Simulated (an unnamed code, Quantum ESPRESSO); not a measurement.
# Charging W(110), 4 layers, one monolayer of Cl on longbridge sites, part 2 of 6

Aim: potential against charge for W(110), 4 layers, one monolayer of Cl on longbridge sites facing a metal electrode, and the capacitance that follows.

Quantum ESPRESSO 7.5; plane-wave DFT, PBE, GBRV ultrasoft pseudopotentials; geometry by the unnamed code with PAW datasets.

So far. Step 2 (Geometry from the unnamed code): The relaxation lowers the energy by 12 meV an atom. Held were the atoms numbered 1 and 2; the forces quoted are those on the free ones.

## (3) Ground state: charge -0.0212 e

ESM with bc3 puts vacuum below and a metal electrode at the cell's upper end, z = c/2, which holds the counter charge and sets the zero of potential. tot_charge counts missing electrons, so a negative value adds electrons. The energies and forces that the log prints for charged cells are not used here.

Level of this step: plane-wave DFT, PBE, GBRV ultrasoft pseudopotentials (Quantum ESPRESSO 7.5).

Contents of q0.in:

```
&control
  prefix = 'q0'
  outdir = './out'
  pseudo_dir = './pseudo'
  calculation = 'scf'
  tprnfor = .true.
/
&system
  ibrav = 0
  nat = 5
  ntyp = 2
  ecutwfc = 40
  ecutrho = 200
  occupations = 'smearing'
  smearing = 'mv'
  degauss = 0.02
  assume_isolated = 'esm'
  esm_bc = 'bc3'
  tot_charge = -0.0212
/
&electrons
  conv_thr = 1e-08
  mixing_beta = 0.4
  electron_maxstep = 120
  mixing_mode = 'local-TF'
/
ATOMIC_SPECIES
  W   183.8400  w_pbe_v1.2.uspp.F.UPF
  Cl  35.4500  cl_pbe_v1.4.uspp.F.UPF
CELL_PARAMETERS angstrom
  2.23445742850000 -1.58000000000000 0.00000000000000
  2.23445742850000 1.58000000000000 0.00000000000000
  0.00000000000000 0.00000000000000 24.70337228560000
ATOMIC_POSITIONS crystal
  W   0.000000000000 0.000000000000 -0.057664045120
  W   0.500000000000 0.500000000000 0.032787469080
  W   -0.000000000000 0.000000000000 0.124380683979
  W   0.500000000000 0.500000000000 0.215303411980
  Cl  0.000000000000 -0.000000000000 0.295890629408
K_POINTS automatic
  10 10 1 0 0 0
```

The run is started by

```
$ OMP_NUM_THREADS=1 mpirun -n 2 pw.x -nk 2 -in q0.in > q0.out
```

The program printed:

```text
Program PWSCF v.7.5 starts
[citation notice left out]

     Parallel version (MPI & OpenMP), running on       2 processor cores
     Number of MPI processes:                 2
     Threads/MPI process:                     1

     MPI processes distributed on     1 nodes
[...]
Current dimensions of program PWSCF are:
     Max number of different atomic species (ntypx) = 10
     Max number of k-points (npk) =  40000
     Max angular momentum in pseudopotentials (lmaxx) =  4
     Message from routine setup:
     using ibrav=0 with symmetry is DISCOURAGED, use correct ibrav instead

     K-points division:     npool     =       2
     Subspace diagonalization in iterative solution of the eigenvalue problem:
     a serial algorithm will be used

     G-vector sticks info
     --------------------
     sticks:   dense  smooth     PW     G-vecs:    dense   smooth      PW
     Sum         399     321     99                56249    40183    7531

     Using Slab Decomposition

     bravais-lattice index     =            0
     lattice parameter (alat)  =       5.1715  a.u.
     unit-cell volume          =    1177.0963 (a.u.)^3
     number of atoms/cell      =            5
     number of atomic types    =            2
     number of electrons       =        63.02
     number of Kohn-Sham states=           38
     kinetic-energy cutoff     =      40.0000  Ry
     charge density cutoff     =     200.0000  Ry
     scf convergence threshold =      1.0E-08
     mixing beta               =       0.4000
     number of iterations used =            8  local-TF  mixing
     Exchange-correlation=  SLA  PW   PBX  PBC
                           (   1   4   3   4   0   0   0)

     Effective Screening Medium Method
     =================================
     Boundary Conditions: Vacuum-Slab-Metal
     total charge in unit cell        =  -0.0212
     grid points for fit at edges     =        4

     celldm(1)=   5.171501  celldm(2)=   0.000000  celldm(3)=   0.000000
     celldm(4)=   0.000000  celldm(5)=   0.000000  celldm(6)=   0.000000

     crystal axes: (cart. coord. in units of alat)
               a(1) = (   0.816497  -0.577350   0.000000 )
               a(2) = (   0.816497   0.577350   0.000000 )
               a(3) = (   0.000000   0.000000   9.026898 )

     reciprocal axes: (cart. coord. in units 2 pi/alat)
               b(1) = (  0.612372 -0.866025  0.000000 )
               b(2) = (  0.612372  0.866025 -0.000000 )
               b(3) = ( -0.000000  0.000000  0.110780 )

     PseudoPot. # 1 for W  read from file:
     ./pseudo/w_pbe_v1.2.uspp.F.UPF
     Pseudo is Ultrasoft + core correction, Zval = 14.0
     Generated by new atomic code, or converted to UPF format
     Using radial grid of  923 points,  8 beta functions with:
                l(1) =   0
                l(2) =   0
                l(3) =   0
                l(4) =   1
                l(5) =   1
                l(6) =   2
                l(7) =   2
                l(8) =   3
     Q(r) pseudized with  6 coefficients,  rinner =    1.350   1.350   1.350
                                                       1.350   1.350   1.350
                                                       1.350

     PseudoPot. # 2 for Cl read from file:
     ./pseudo/cl_pbe_v1.4.uspp.F.UPF
     Pseudo is Ultrasoft + core correction, Zval =  7.0
     Generated by new atomic code, or converted to UPF format
     Using radial grid of  909 points,  6 beta functions with:
                l(1) =   0
                l(2) =   0
                l(3) =   1
                l(4) =   1
                l(5) =   2
                l(6) =   2
     Q(r) pseudized with  8 coefficients,  rinner =    1.300   1.300   1.300
                                                       1.300   1.300

     atomic species   valence    mass     pseudopotential
     W                14.00   183.84000     W ( 1.00)
     Cl                7.00    35.45000     Cl( 1.00)

      4 Sym. Ops. (no inversion) found

   Cartesian axes

     site n.     atom                  positions (alat units)
         1        W      tau(   1) = (   0.0000000   0.0000000  -0.5205274  )
         2        W      tau(   2) = (   0.8164966   0.0000000   0.2959691  )
         3        W      tau(   3) = (   0.0000000   0.0000000   1.1227717  )
         4        W      tau(   4) = (   0.8164966   0.0000000   1.9435219  )
         5        Cl     tau(   5) = (   0.0000000   0.0000000   2.6709745  )

     number of k points=    31  Marzari-Vanderbilt smearing, width (Ry)=  0.0200
                       cart. coord. in units 2pi/alat
        k(    1) = (   0.0000000   0.0000000   0.0000000), wk =   0.0200000
        k(    2) = (   0.0612372   0.0866025   0.0000000), wk =   0.0800000
        k(    3) = (   0.1224745   0.1732051   0.0000000), wk =   0.0800000
        k(    4) = (   0.1837117   0.2598076   0.0000000), wk =   0.0800000
        k(    5) = (   0.2449490   0.3464102   0.0000000), wk =   0.0800000
        k(    6) = (  -0.3061862  -0.4330127   0.0000000), wk =   0.0400000
        k(    7) = (   0.1224745  -0.0000000   0.0000000), wk =   0.0400000
        k(    8) = (   0.1837117   0.0866025   0.0000000), wk =   0.0800000
        k(    9) = (   0.2449490   0.1732051   0.0000000), wk =   0.0800000
        k(   10) = (   0.3061862   0.2598076   0.0000000), wk =   0.0800000
[...]
k(   31) = (  -0.6123724   0.0000000   0.0000000), wk =   0.0200000

     Dense  grid:    56249 G-vectors     FFT dimensions: (  24,  24, 216)

     Smooth grid:    40183 G-vectors     FFT dimensions: (  24,  24, 192)

     Initial potential from superposition of free atoms

     starting charge      62.5986, renormalised to      63.0212

     negative rho (up, down):  2.715E-01 0.000E+00
     Starting wfcs are   56 randomized atomic wfcs

     Self-consistent Calculation

     iteration #  1     ecut=    40.00 Ry     beta= 0.40
     Davidson diagonalization with overlap
     ethr =  1.00E-02,  avg # of iterations =  1.6

     negative rho (up, down):  2.728E-01 0.000E+00

     total energy              =    -669.51380159 Ry
     estimated scf accuracy    <      18.66462343 Ry

     iteration #  2     ecut=    40.00 Ry     beta= 0.40
[...]
negative rho (up, down):  2.759E-01 0.000E+00

[...]
negative rho (up, down):  2.815E-01 0.000E+00

[...]
total energy              =    -669.68966714 Ry
     estimated scf accuracy    <       0.01001682 Ry

     iteration # 10     ecut=    40.00 Ry     beta= 0.40
[...]
c_bands:  2 eigenvalues not converged
     c_bands:  1 eigenvalues not converged
     c_bands:  2 eigenvalues not converged
[...]
negative rho (up, down):  2.791E-01 0.000E+00

[...]
total energy              =    -669.67136924 Ry
     estimated scf accuracy    <       0.00696321 Ry

     iteration # 11     ecut=    40.00 Ry     beta= 0.40
[...]
c_bands:  1 eigenvalues not converged
     c_bands:  1 eigenvalues not converged
[...]
negative rho (up, down):  2.794E-01 0.000E+00

[...]
total energy              =    -669.67262496 Ry
     estimated scf accuracy    <       0.03864769 Ry

     iteration # 12     ecut=    40.00 Ry     beta= 0.40
[...]
negative rho (up, down):  2.798E-01 0.000E+00

[...]
total energy              =    -669.67402507 Ry
     estimated scf accuracy    <       0.01575504 Ry

     iteration # 13     ecut=    40.00 Ry     beta= 0.40
[...]
negative rho (up, down):  2.809E-01 0.000E+00

[...]
total energy              =    -669.67477873 Ry
     estimated scf accuracy    <       0.02553369 Ry

     iteration # 14     ecut=    40.00 Ry     beta= 0.40
[...]
negative rho (up, down):  2.801E-01 0.000E+00

[...]
total energy              =    -669.67302252 Ry
     estimated scf accuracy    <       0.00946945 Ry

[...]
iteration # 38     ecut=    40.00 Ry     beta= 0.40
[...]
negative rho (up, down):  2.807E-01 0.000E+00

[...]
total energy              =    -669.67663371 Ry
     estimated scf accuracy    <       0.00000006 Ry

     iteration # 39     ecut=    40.00 Ry     beta= 0.40
[...]
negative rho (up, down):  2.807E-01 0.000E+00

[...]
total energy              =    -669.67663416 Ry
     estimated scf accuracy    <       0.00000003 Ry

     iteration # 40     ecut=    40.00 Ry     beta= 0.40
[...]
negative rho (up, down):  2.807E-01 0.000E+00

[...]
total energy              =    -669.67663136 Ry
     estimated scf accuracy    <       0.00000003 Ry

     iteration # 41     ecut=    40.00 Ry     beta= 0.40
[...]
negative rho (up, down):  2.807E-01 0.000E+00

[...]
total energy              =    -669.67662707 Ry
     estimated scf accuracy    <       0.00000002 Ry

     iteration # 42     ecut=    40.00 Ry     beta= 0.40
[...]
negative rho (up, down):  2.807E-01 0.000E+00

[...]
total energy              =    -669.67662961 Ry
     estimated scf accuracy    <       0.00000002 Ry

     iteration # 43     ecut=    40.00 Ry     beta= 0.40
[...]
negative rho (up, down):  2.807E-01 0.000E+00

[...]
total energy              =    -669.67663657 Ry
     estimated scf accuracy    <       0.00000003 Ry

     iteration # 44     ecut=    40.00 Ry     beta= 0.40
[...]
negative rho (up, down):  2.807E-01 0.000E+00

[...]
total energy              =    -669.67663215 Ry
     estimated scf accuracy    <       0.00000003 Ry

     iteration # 45     ecut=    40.00 Ry     beta= 0.40
[...]
negative rho (up, down):  2.807E-01 0.000E+00

[...]
End of self-consistent calculation

          k = 0.0000 0.0000 0.0000 (  5003 PWs)   bands (ev):

   -76.9818 -76.6014 -76.5224 -76.3669 -41.5257 -41.1738 -40.8170 -40.6917
   -40.5194 -40.4978 -40.3166 -40.2936 -40.2291 -40.2063 -40.0740 -39.9024
   -20.5086 -11.6345 -10.6438  -9.3774  -8.5287  -7.1468  -5.8498  -5.3315
    -4.7916  -4.5217  -4.0753  -3.8878  -3.8610  -3.6485  -2.8782  -2.7519
    -2.2340  -1.3560  -1.1291  -0.5921  -0.5396  -0.2198

          k = 0.0612 0.0866 0.0000 (  4991 PWs)   bands (ev):

   -76.9751 -76.5934 -76.5170 -76.3610 -41.5025 -41.1625 -40.8795 -40.7155
   -40.5673 -40.5110 -40.3831 -40.3010 -40.2723 -40.2395 -40.1186 -39.9447
   -20.3712 -11.2977 -10.3508  -9.0845  -8.1749  -7.0473  -5.7994  -5.4263
    -5.2243  -4.5222  -4.2163  -4.2072  -3.9265  -3.4282  -3.1117  -2.8444
    -2.4977  -1.2817  -1.1701  -0.8935  -0.6646  -0.3953

          k = 0.1225 0.1732 0.0000 (  5031 PWs)   bands (ev):

   -76.9575 -76.5722 -76.5032 -76.3456 -41.4471 -41.1649 -41.0445 -40.8460
   -40.6543 -40.6023 -40.4969 -40.4300 -40.3303 -40.2513 -40.2429 -39.9884
   -19.9844 -10.4025  -9.6320  -8.4952  -7.3739  -7.1029  -6.5317  -5.6233
    -5.2118  -4.8906  -4.7051  -4.4979  -4.1638  -3.5881  -3.2808  -2.7407
    -2.1381  -1.2765  -1.0249  -0.8641  -0.6234  -0.5236

          k = 0.1837 0.2598 0.0000 (  5043 PWs)   bands (ev):

   -76.9357 -76.5452 -76.4868 -76.3265 -41.4160 -41.3586 -41.1033 -41.0799
   -40.8101 -40.6845 -40.6246 -40.5414 -40.3915 -40.3056 -40.2465 -40.0045
   -19.4338  -9.4240  -8.9178  -8.6575  -7.9403  -6.9617  -6.7035  -5.5791
    -5.4170  -5.1291  -4.8475  -4.5031  -4.3196  -3.5883  -3.3067  -2.0233
    -1.0873  -1.0188  -0.6353  -0.5055  -0.1583  -0.0490

          k = 0.2449 0.3464 0.0000 (  5054 PWs)   bands (ev):

   -76.9180 -76.5223 -76.4745 -76.3111 -41.5901 -41.4333 -41.2972 -41.1205
   -40.9484 -40.7398 -40.6613 -40.5616 -40.4875 -40.2912 -40.2552 -40.0121
   -18.8988 -10.1569  -8.5966  -8.1595  -8.1006  -7.2501  -6.8585  -5.9137
    -5.6327  -5.2907  -5.0039  -4.0678  -3.8348  -3.3061  -2.3507  -1.2933
    -0.6944  -0.5205  -0.2829   0.0134   0.0311   0.4545

          k =-0.3062-0.4330 0.0000 (  5032 PWs)   bands (ev):

   -76.9112 -76.5131 -76.4701 -76.3052 -41.6711 -41.4710 -41.3824 -41.1241
   -41.0090 -40.7429 -40.6010 -40.5910 -40.5581 -40.2730 -40.2683 -40.0143
   -18.6626 -10.6271  -8.5605  -8.1888  -7.8577  -7.3122  -6.9872  -6.0468
    -5.7121  -5.4553  -4.9451  -4.0006  -3.4457  -3.1777  -1.5871  -1.1784
    -0.5413  -0.5097  -0.0541   0.2492   0.2666   0.7967

[...]
the Fermi energy is    -2.3610 ev

!    total energy              =    -669.67664241 Ry
     estimated scf accuracy    <          4.1E-09 Ry
     smearing contrib. (-TS)   =       0.00009596 Ry
     internal energy E=F+TS    =    -669.67673837 Ry

     The total energy is F=E-TS. E is the sum of the following terms:
     one-electron contribution =  -60734.63573842 Ry
     hartree contribution      =   30350.98723607 Ry
     xc contribution           =    -174.41226493 Ry
     ewald contribution        =   29888.38402892 Ry

     convergence has been achieved in  45 iterations

     negative rho (up, down):  2.807E-01 0.000E+00

     Forces acting on atoms (cartesian axes, Ry/au):

     atom    1 type  1   force =     0.00000000    0.00000000    0.01474083
     atom    2 type  1   force =     0.00000000    0.00000000   -0.01526299
     atom    3 type  1   force =     0.00000000    0.00000000    0.00021745
     atom    4 type  1   force =     0.00000000    0.00000000   -0.00267528
     atom    5 type  2   force =     0.00000000    0.00000000    0.00321628

     Total force =     0.021629     Total SCF correction =     0.000528

[...]
=------------------------------------------------------------------------------=
   JOB DONE.
=------------------------------------------------------------------------------=
[...]
```

Numbers from this step:

```
Fermi energy                                                   : -2.361 eV
vacuum line at the lower end of the cell, over the Fermi level : 4.906 eV
slope of the potential above                                   : -0.5434 eV/Å
vacuum line at the upper end of the cell, over the Fermi level : 2.361 eV
```

The potential energy, planar mean oscillates, so the rows of the table below give means over windows of 2.29 Å about each position, cut where the curve ends. Its maxima inside the range that stand out by 2 % of the span (Å: eV): -0.3: -2.76, 1.9: -2.68, 4.2: -2.83, 6.5: -3.46, 9.0: 3.96. Its minima: -1.4: -15.2, 0.8: -15.8, 3.1: -15.8, 5.4: -15.9, 7.3: -20.8.

Electrostatic potential energy of an electron; zero at the Fermi level. Table of potential energy, planar mean by z; means over each step:

```
 z (Å)  potential energy, planar mean (eV)
-11.21                                4.91
 -8.91                                4.91
 -6.62                                4.90
 -4.33                                4.72
 -2.04                               -6.76
  0.25                               -9.69
  2.54                               -9.64
  4.83                               -9.88
  7.12                               -8.95
  9.41                                3.61
 11.70                                2.88
```

The run needed 45 iterations to bring the estimated error under 1e-08 Ry.

Inside the slab this potential holds the local part of the pseudopotentials, which can be repulsive at the nuclei; only its value in the vacuum has a meaning of its own.

Gauss's law asks for a slope of 180.95 q/A = -0.543 eV/Å in the gap; the run gives -0.543.

(Continued in part 3 of 6.)

[Logs are printed without paths, hosts, clocks, repeated set-up lines and the standing remarks that a program may print on its own settings, such as how far it seeks lower states.]

[Hosts, paths, dates, database ids (printed as entryN), source tags and the programs' standing remarks are cut or masked in the printed files.]

[Maps of the electrostatic potential energy from the unnamed code leave out the sawtooth potential of an applied field or a dipole correction, so their vacuum need not be flat; planar profiles and work functions include it.]
